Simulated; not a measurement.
# A ladder of settings on liquid Na2CO3 at 1140 K (192 atoms), part 3 of 4

One fixed geometry of liquid Na2CO3 at 1140 K (192 atoms) is solved on a ladder of settings. A setting counts as converged where the r.m.s. difference of forces stays under 1 % of the r.m.s. force.

Kohn-Sham DFT, PBE, PAW (set soft_2), plane waves.

The cell: 32 C, 96 O and 64 Na. The network of bonds at the start is that of the classical potential that made the cell. Only the Γ point is sampled in the main run, in a cell whose shortest periodic width is 14 Å.

So far. Step 7 (K-mesh 2×2×2): Forces differ from the reference by 0.35 meV/Å r.m.s., 0.017 % of their size, well within a tolerance of 1 %; the energy by -0.061 meV/atom. It took 8.6 min and 11 cycles; the reference's time can't be set against it, since the two runs asked for unlike analyses. Step 8 (Support functions high): Forces differ from the reference by 5.3 meV/Å r.m.s., 0.26 % of their size, well within a tolerance of 1 %; the energy by -5.2 meV/atom.

## 9. Accuracy high

The program's preset is set to high. The cutoff stays at 420 eV, so this doesn't test the plane-wave basis.

This step: Kohn-Sham DFT, PBE, PAW (set soft_2), plane waves.

input.yaml

```yaml
crystal:
  lattice:
    - [14.19262, 0.0, 0.0]
    - [0.0, 14.19262, 0.0]
    - [0.0, 0.0, 14.19262]
  atoms:
    [... the 192 atom lines of step 2 ...]
kpoints:
  mp_grid: { grid: [1, 1, 1] }
hamiltonian:
  xc: pbe
scf:
  occupations: { method: fixed }
output:
  forces: true
  stress: true
  populations: intrinsic
  dos:
    method: { smearing: { sigma: 0.08 } }
    de: 0.1
    projected: { site_lists: { C: [C], Na: [Na], O: [O] } }
  eigenvalues: true
accuracy: high
```

On the command line:

```console
$ dft run input.yaml --threads 16 --pin off --max-ram 31232MiB --backend cpu --events-out ev --progress --plain --runs-dir out
```

Numbers of over 12 decimals in the logs are rounded to 6 here.

The log of the run:

```text
[...]
Crystal: 192 atoms, lattice volume = 2858.826 Å³
Basis set: ecut = 420 eV, 55803 PW (Γ), exchange–correlation on 216×216×216 points (8 copies of the dense FFT grid, shifted against one another)
Bands: 832, of which v1, the nominal top of the filled ones, is band 640 counted from 1 (639 counted from 0)
Symmetry: 1 space group operations
[...]
k-points: 1
[...]
SCF iter   1: F=—  HF=-157687.858529 eV  |F-HF|=—  |Δ(HF+E_count)|=         —  Δρ=2.60e-3  dr2=3.81e-1  ethr=1.77e-3  ⟨swp⟩=5.0  Hψ=2772  notcnv=0  defer=190
[...]
SCF iter  12: F=—  HF=-157687.826935 eV  |F-HF|=—  |Δ(HF+E_count)|=   1.43e-8  Δρ=2.93e-7  dr2=2.40e-9  ethr=1.00e-12  ⟨swp⟩=2.0  Hψ=1221  notcnv=0
SCF iter  13: F=-157687.826935 eV  HF=-157687.826935 eV  |F-HF|=5.82e-11  |Δ(HF+E_count)|=   2.07e-9  Δρ=1.64e-7  dr2=6.54e-10  ethr=1.00e-12  ⟨swp⟩=5.0  Hψ=2905  notcnv=0
SCF 1 converged in 13 iterations: F = -157687.826935 eV  dr2 = 6.54e-10
[...]
SCF converged after 13 iterations
Free energy (F): -157687.826935 eV
[...]
Internal energy: -157687.826935 eV  (E = F + TS)
E sigma→0 (E₀):  -157687.826935 eV
Fermi energy:    3.101047 eV
[...]
Σ components = -157687.826935   (vs F -157687.826935, Δ=0.00e0)
--- Forces (eV/Å), atoms counted from 1 ---
  atom   1  C     -3.34337730     0.11621513     1.55008769
  atom   2  O      0.10609079     0.39629636    -0.79463387
  atom   3  O      0.67364774     1.22880140    -0.40675427
  atom   4  O      1.40535075    -1.95740480    -1.36093841
[...]
atom 192  Na     0.15523374    -0.43040146     0.39210337
  max |Σ_I F_I| component: 5.86e-5 eV/Å
--- Stress (GPa, compression-positive) ---
        3.335510      -0.068669      -0.060916
       -0.068669       2.669433       0.443526
       -0.060917       0.443526       3.378945
  P = ⅓ Tr σ = 3.1280 GPa (31.280 kbar)
--- Band table (eV) ---
[...]
--- intrinsic populations: 192 sites ---
  site symbol       q [e]
     0      C      3.4148
     1      O      6.7951
     2      O      6.7127
[...]
191     Na      8.2094
  spilling = -0.000000 (of n_electrons = 1280.000000)
```

It took 56 s on 16 threads of Arm Neoverse V1, shared host; peak memory 5.5 GiB.

Forces differ from the reference by 0.006 meV/Å r.m.s., 3.0e-4 % of their size, well within a tolerance of 1 %.

## 10. Cutoff 500 eV

The basis is enlarged, to see how much basis error the reference still holds. It goes from 420 to 500 eV.

input.yaml, as its differences from that of step 9:

```diff
@@ -18,3 +18,3 @@
   dos:
-    method: { smearing: { sigma: 0.08 } }
+    method: { smearing: { sigma: 0.1 } }
     de: 0.1
@@ -22,2 +22,3 @@
   eigenvalues: true
-accuracy: high
+basis:
+  ecutwfc: "500 eV"
```

The log of the run:

```text
[...]
Crystal: 192 atoms, lattice volume = 2858.826 Å³
Basis set: ecut = 500 eV, 72599 PW (Γ), exchange–correlation on 216×216×216 points (8 copies of the dense FFT grid, shifted against one another)
Bands: 832, of which v1, the nominal top of the filled ones, is band 640 counted from 1 (639 counted from 0)
Symmetry: 1 space group operations
[...]
k-points: 1
[...]
SCF iter   1: F=—  HF=-157688.537798 eV  |F-HF|=—  |Δ(HF+E_count)|=         —  Δρ=2.77e-3  dr2=3.87e-1  ethr=1.77e-3  ⟨swp⟩=5.0  Hψ=2777  notcnv=0  defer=190
[...]
SCF iter  10: F=—  HF=-157688.499965 eV  |F-HF|=—  |Δ(HF+E_count)|=   5.93e-7  Δρ=2.32e-6  dr2=1.44e-7  ethr=7.81e-12  ⟨swp⟩=14.0  Hψ=5046  notcnv=0
SCF iter  11: F=-157688.499965 eV  HF=-157688.499965 eV  |F-HF|=1.15e-8  |Δ(HF+E_count)|=   3.87e-8  Δρ=6.69e-7  dr2=1.27e-8  ethr=7.81e-12  ⟨swp⟩=5.0  Hψ=2819  notcnv=0
SCF 1 converged in 11 iterations: F = -157688.499965 eV  dr2 = 1.27e-8
[...]
SCF converged after 11 iterations
Free energy (F): -157688.499965 eV
[...]
Internal energy: -157688.499965 eV  (E = F + TS)
E sigma→0 (E₀):  -157688.499965 eV
Fermi energy:    3.101047 eV
[...]
Σ components = -157688.499965   (vs F -157688.499965, Δ=0.00e0)
--- Forces (eV/Å), atoms counted from 1 ---
  atom   1  C     -3.34150247     0.11493717     1.54922326
  atom   2  O      0.10744129     0.39526549    -0.79521562
  atom   3  O      0.67187370     1.22596089    -0.40636784
  atom   4  O      1.40456809    -1.95280642    -1.36029996
[...]
atom 192  Na     0.15508362    -0.43031522     0.39229989
  max |Σ_I F_I| component: 9.79e-5 eV/Å
--- Stress (GPa, compression-positive) ---
        3.331826      -0.068953      -0.060867
       -0.068953       2.667786       0.443746
       -0.060867       0.443745       3.377447
  P = ⅓ Tr σ = 3.1257 GPa (31.257 kbar)
--- Band table (eV) ---
[...]
--- intrinsic populations: 192 sites ---
  site symbol       q [e]
     0      C      3.4152
     1      O      6.7949
     2      O      6.7125
[...]
191     Na      8.2095
  spilling = -0.000000 (of n_electrons = 1280.000000)
```

Elapsed: 66 s, on 16 threads; peak memory 6.6 GiB; 16 min of CPU time.

Forces differ from the reference by 1.7 meV/Å r.m.s., 0.081 % of their size, well within a tolerance of 1 %; the energy by -3.5 meV/atom.

## 11. Another try, on a changed input

The input is spoilt on purpose; the run shows how that looks.

input.yaml, the sections that differ from step 10:

```yaml
scf:
  occupations: { method: fixed }
  mixing: { algorithm: anderson, beta: 0.95, ndim: 1, preconditioner: none }
  max_iter: 100
output:
  forces: true
# crystal, kpoints, hamiltonian: as in step 10
# basis: removed
```

The log of the run:

```text
Engine: dft, aarch64-unknown-linux-gnu
Pseudopotentials: kind: paw
Pseudopotential: C, paw, valence charge 4, recommended cutoff 420 eV (normal), C.paw
Pseudopotential: O, paw, valence charge 6, recommended cutoff 420 eV (normal), O.paw
Pseudopotential: Na, paw, valence charge 9, recommended cutoff 420 eV (normal), Na.paw
[... 5 lines on functional and potentials left out ...]
Crystal: 192 atoms, lattice volume = 2858.826 Å³
Basis set: ecut = 420 eV, 55803 PW (Γ), exchange–correlation on 192×192×192 points (8 copies of the dense FFT grid, shifted against one another)
Bands: 832, of which v1, the nominal top of the filled ones, is band 640 counted from 1 (639 counted from 0)
Symmetry: 1 space group operations
Space group: P1 (ITA 1), of the structure as read, at distance tolerance 1.4e-4 Å
k-points: 1
[... 7 lines on functional and potentials left out ...]
Initial density: superposition of atomic densities (neutral atoms: chi_scale 0, normalization atom), corrected by the library's trained network
Initial wavefunctions: pseudopotential atomic-orbital guess
Functional: x = pbe(κ = 0.804, μ = 0.219515), c = pbe(β = 0.066725)
SCF iter   1: F=—  HF=-157687.862070 eV  |F-HF|=—  |Δ(HF+E_count)|=         —  Δρ=2.61e-3  dr2=3.83e-1  ethr=1.77e-3  ⟨swp⟩=5.0  Hψ=2501  notcnv=0  defer=190
SCF iter   2: F=—  HF=-157688.090376 eV  |F-HF|=—  |Δ(HF+E_count)|=   2.28e-1  Δρ=5.08e-3  dr2=9.48e-1  ethr=2.99e-5  ⟨swp⟩=3.0  Hψ=1688  notcnv=0  defer=190
SCF iter   3: F=—  HF=-157689.082485 eV  |F-HF|=—  |Δ(HF+E_count)|=   9.92e-1  Δρ=1.26e-2  dr2=4.96e0  ethr=2.99e-5  ⟨swp⟩=4.0  Hψ=1784  notcnv=0  defer=190
SCF iter   4: F=—  HF=-157696.958610 eV  |F-HF|=—  |Δ(HF+E_count)|=    7.88e0  Δρ=4.20e-2  dr2=7.53e1  ethr=2.99e-5  ⟨swp⟩=5.0  Hψ=2290  notcnv=0  defer=190
SCF iter   5: F=—  HF=-157958.625034 eV  |F-HF|=—  |Δ(HF+E_count)|=    2.62e2  Δρ=1.80e-1  dr2=3.71e3  ethr=2.99e-5  ⟨swp⟩=30.0  Hψ=7111  notcnv=0  defer=191
SCF iter   6: F=—  HF=-182392.289791 eV  |F-HF|=—  |Δ(HF+E_count)|=    2.44e4  Δρ=8.96e-1  dr2=2.40e5  ethr=2.99e-5  ⟨swp⟩=46.0  Hψ=44289  notcnv=385  defer=192
SCF iter   7: F=—  HF=-866495.036700 eV  |F-HF|=—  |Δ(HF+E_count)|=    6.84e5  Δρ=2.42e0  dr2=2.60e6  ethr=2.99e-5  ⟨swp⟩=46.0  Hψ=52635  notcnv=476  defer=192
SCF iter   8: F=—  HF=-2563818.474670 eV  |F-HF|=—  |Δ(HF+E_count)|=    1.70e6  Δρ=2.59e0  dr2=3.32e6  ethr=2.99e-5  ⟨swp⟩=46.0  Hψ=54711  notcnv=625  defer=192
```

The job ended after 3.4 min (16 threads; peak memory 4.8 GiB).

Residual by cycle:

cycle, log10 residual and a bar from the least value:
```
        1       -0.4 
        2        0.0 ##
        3        0.7 #####
        4        1.9 ##########
        5        3.6 #################
        6        5.4 #########################
        7        6.4 ##############################
        8        6.5 ##############################
```

The run was cut off at its time limit.

After 8 cycles the residual stands at 3.3e6.

The change made on purpose: scf.mixing.algorithm = "anderson", scf.mixing.beta = 0.95, scf.mixing.ndim = 1 and scf.mixing.preconditioner = "none".

## 12. Other settings

Changed here: hamiltonian.dispersion = "d3bj", magnetization.spin_polarized = true, scf.n_extra_bands = 32 and starting moments = "other".

This step: Kohn-Sham DFT, PBE+D3(BJ), PAW (set soft_2), plane waves.

input.yaml

```yaml
crystal:
  lattice:
    - [14.19262, 0.0, 0.0]
    - [0.0, 14.19262, 0.0]
    - [0.0, 0.0, 14.19262]
  atoms:
    - { symbol: C, position: [0.48969, 0.00632, 0.59955], spin: 0.2 }
    - { symbol: O, position: [0.4058, 0.02326, 0.64036], spin: 0.2 }
    - { symbol: O, position: [0.547, 0.07391, 0.5884], spin: 0.2 }
    - { symbol: O, position: [0.50378, 0.9229, 0.57756], spin: 0.2 }
    - { symbol: C, position: [0.95316, 0.20614, 0.39094], spin: 0.2 }
    - { symbol: O, position: [0.01138, 0.23718, 0.33031], spin: 0.2 }
    - { symbol: O, position: [0.90801, 0.26923, 0.4362], spin: 0.2 }
    - { symbol: O, position: [0.93473, 0.11836, 0.41849], spin: 0.2 }
    - { symbol: C, position: [0.168, 0.49518, 0.77507], spin: 0.2 }
    - { symbol: O, position: [0.20535, 0.4051, 0.78264], spin: 0.2 }
    - { symbol: O, position: [0.18758, 0.54821, 0.70743], spin: 0.2 }
    - { symbol: O, position: [0.13109, 0.52749, 0.84723], spin: 0.2 }
    - { symbol: C, position: [0.80236, 0.60043, 0.95224], spin: 0.2 }
    - { symbol: O, position: [0.77333, 0.61108, 0.03755], spin: 0.2 }
    - { symbol: O, position: [0.88399, 0.5692, 0.94086], spin: 0.2 }
    - { symbol: O, position: [0.75179, 0.63614, 0.88106], spin: 0.2 }
    - { symbol: C, position: [0.95087, 0.31779, 0.71933], spin: 0.2 }
    - { symbol: O, position: [0.87035, 0.3498, 0.70759], spin: 0.2 }
    - { symbol: O, position: [0.00113, 0.3251, 0.64858], spin: 0.2 }
    - { symbol: O, position: [0.97744, 0.27182, 0.79292], spin: 0.2 }
    - { symbol: C, position: [0.75609, 0.76978, 0.16544], spin: 0.2 }
    - { symbol: O, position: [0.68467, 0.7325, 0.20912], spin: 0.2 }
    - { symbol: O, position: [0.83956, 0.76464, 0.20322], spin: 0.2 }
    - { symbol: O, position: [0.74121, 0.81377, 0.08873], spin: 0.2 }
    - { symbol: C, position: [0.16745, 0.08385, 0.62644], spin: 0.2 }
    - { symbol: O, position: [0.10618, 0.08282, 0.69742], spin: 0.2 }
    - { symbol: O, position: [0.17913, 0.01133, 0.57854], spin: 0.2 }
    - { symbol: O, position: [0.21817, 0.16063, 0.60656], spin: 0.2 }
    - { symbol: C, position: [0.47043, 0.55439, 0.92843], spin: 0.2 }
    - { symbol: O, position: [0.40895, 0.6163, 0.9659], spin: 0.2 }
    - { symbol: O, position: [0.44251, 0.47494, 0.90809], spin: 0.2 }
    - { symbol: O, position: [0.56706, 0.55763, 0.93311], spin: 0.2 }
    [... 154 atom lines left out ...]
    - { symbol: Na, position: [0.56647, 0.3704, 0.9078], spin: 0.2 }
    - { symbol: Na, position: [0.29139, 0.44028, 0.62942], spin: 0.2 }
    - { symbol: Na, position: [0.78947, 0.15951, 0.44639], spin: 0.2 }
    - { symbol: Na, position: [0.22806, 0.10428, 0.1016], spin: 0.2 }
    - { symbol: Na, position: [0.96534, 0.3948, 0.34729], spin: 0.2 }
    - { symbol: Na, position: [0.39809, 0.85193, 0.67136], spin: 0.2 }
kpoints:
  mp_grid: { grid: [1, 1, 1] }
hamiltonian:
  xc: pbe
  dispersion: d3bj
scf:
  occupations: { method: fixed }
  n_extra_bands: 32
output:
  forces: true
  stress: true
  populations: true
  dos:
    method: { smearing: { sigma: 0.1 } }
    de: 0.1
    projected: { site_lists: { C: [C], Na: [Na], O: [O] } }
  eigenvalues: true
magnetization:
  spin_polarized: true
```

The log of the run:

```text
Error: inconsistent input (scf.occupations.method, magnetization): a σ = 0 step fill (method: fixed, or a smearing width below the step floor) with no hard lock on the total moment puts the same N_el/2 bands in each spin channel, which gives a total moment of zero, but the starting moments sum to +38.4000 μB; [...]
```

Elapsed: 0.06 s, on 16 threads; peak memory 0.073 GiB.

The run ended with an error.

The program's message: “Error: inconsistent input (scf.occupations.method, magnetization): a σ = 0 step fill (method: fixed, or a smearing width below the step floor) with no hard lock on the total moment puts the same N_el/ …”

Runs without a result: hamiltonian.dispersion = "d3bj", magnetization.spin_polarized = true, scf.n_extra_bands = 32 and starting moments = "other" (refused).

## 13. The ladder side by side

Differences are against the plane-wave reference (Kohn-Sham DFT, PBE, PAW (set soft_2), plane waves), whose r.m.s. force component is 2.09 eV/Å. Energies are set beside the reference only for runs with its functional, potentials and electron count. The program adds a Pulay correction for the finite basis to its stress, so pressure follows the cutoff otherwise than in a code without one. Times are for 16 threads of Arm Neoverse V1, shared host. The reference's time includes grids, which some other runs skip.

```csv
run,"Δ force, r.m.s. (meV/Å)",share of r.m.s. force (%),Δ energy (meV/atom),Δ pressure (GPa),Δ gap (eV),cycles,time,host memory (GiB)
reference,-,-,-,-,-,11,61 s,5.3
own harder PAW set (930 eV),9.29,0.445,-,0.0357,7.0e-4,14,3 min,16
dispersion D3(BJ),4.21,0.202,-,-1.26,0,11,54 s,5.3
spin polarised §,0.012,6.0e-4,0,0,0,14,58 s,6.0
support functions low,5.58,0.267,-5.11,-0.0201,-0.0013,16,2.6 min,8.5
k-mesh 2×2×2,0.347,0.0166,-0.0607,-4.0e-4,5.0e-4,11,8.6 min,23
support functions high,5.35,0.256,-5.17,-0.0195,9.0e-4,24,13 min,25
accuracy high,0.006,3.0e-4,0,0,0,13,56 s,5.5
cutoff 500 eV,1.69,0.0811,-3.51,-0.0023,8.0e-4,11,66 s,6.6
```

§ No starting moments were typed, so this run doesn't test for magnetism.

## 14. What the reference run shows

The comparisons rest on this run, so its electronic structure is set out here.

Length of the force by element:

```csv
element,coordination,atoms,mean length of the force (eV/Å),spread,least,most
C,all,32,4.47,2.75,1.38,11.9
Na,all,64,0.661,0.278,0.156,1.46
O,all,96,2.96,2.81,0.306,15.3
```

Löwdin charges by element (they lack the spilled electrons, 0.045 e an atom on average):

```csv
element,coordination,atoms,mean charge (e),spread,least,most
C,all,32,0.639,0.023,0.589,0.697
Na,all,64,0.790,0.0174,0.764,0.840
O,all,96,-0.651,0.0475,-0.748,-0.516
```

States in the cell by windows of 1 eV, zero at the Fermi level; the larger projections on atomic orbitals stand beside the total:

```csv
from (eV),to (eV),total,O p,Na s,C p,O s
-10,-9,2.1,1.2,0.1,0.0,0.6
-9,-8,50.3,28.2,2.0,1.1,13.7
-8,-7,66.3,40.5,1.3,13.4,8.8
-7,-6,125.8,80.6,1.5,27.1,14.5
-6,-5,11.5,7.3,0.1,2.6,1.3
-5,-4,0.4,0.4,0.0,0.0,0.0
-4,-3,72.0,67.6,2.8,0.3,0.3
-3,-2,152.4,146.8,2.5,0.4,0.4
-2,-1,56.2,54.9,0.4,0.1,0.1
-1,0,37.8,37.2,0.2,0.0,0.0
0,1,1.2,1.1,0.0,0.0,0.0
1,2,2.2,0.1,1.6,0.0,0.3
2,3,15.6,1.5,10.7,0.9,1.3
3,4,27.7,4.2,14.8,3.9,1.5
4,5,57.0,14.6,16.8,15.8,1.4
```

With fixed occupations the program's Fermi level is the highest filled level; weight inside the gap is the broadening of levels at its edges.

Between -26 and -10 eV lie 576 more states.

The stored curve holds about 1152 of the 1280 electrons; the rest, give or take the few that broadening carries across the Fermi level, lie in deeper levels below its range.

The levels nearest the highest filled one (over half full), pooled over k-points and spins:

```csv
level less the highest filled one (eV),occupation
-0.533,2
-0.514,2
-0.486,2
-0.321,2
-0.318,2
0,2
1.60,0
2.12,0
2.37,0
2.37,0
2.45,0
2.62,0
```

Valence density in the ac plane at fractional y = 0.116, with atoms of O and C and Na within 0.2 Å of it. It is the smooth field of the valence electrons, not physical close to the nuclei.

Ten steps, logarithmic in the rise over the least value, from '0' (0 e/Å³) to '9' (14 e/Å³), each cell a mean:
```
0012455332210000000123210001356531100000
0001344555431000000279851001245554432100
0000123454321000000268841011344567874100
5530001232110000000012100001222246763113
9961000111100121000000000000000012221026
6632211000014886200000000000000000000013
0134653100014897200000000000000000010000
0135654321101232100000000001222112344210
0012344554210000100112321014676434687420
0000134555310000001135532124776544565310
0000011222210000121124431012343322221100
0000000000000000111011110000011110000000
1000000000000121100000001100002431123442
2000000000012565310000001100002442147875
1000000000124787520000000012111110135764
0001100001345665310011111246642000012221
0024531002355432000123322357863100000000
0013320001233210000123333345542000000000
0000000000010000000011112222100000000000
0000000000000000000000001111000000000000
0000000267520000122210001110000000000000
0000000489830001257752101210000000000000
0000001145410001367753100000111100000000
0001233210000000134421000001244310000000
```
Columns run along a (14.2 Å), rows up along c (14.2 Å). Atoms in or near the plane, at fractional coordinates: O at (0.93, 0.42), O at (0.73, 0.61), O at (0.88, 0.63), O at (0.47, 0.07), O at (0.70, 0.31), C at (0.31, 0.32), O at (0.36, 0.39), C at (0.77, 0.91), O at (0.85, 0.88), Na at (0.35, 0.74), Na at (0.54, 0.91), Na at (0.02, 0.80), Na at (0.23, 0.10).

(Continued in part 4 of 4.)

[Logs are printed without paths, hosts, clocks, repeated set-up lines and the standing remarks that a program may print on its own settings, such as how far it seeks lower states.]

[Hosts, paths, dates, database ids (printed as entryN), source tags and the programs' standing remarks are cut or masked in the printed files.]
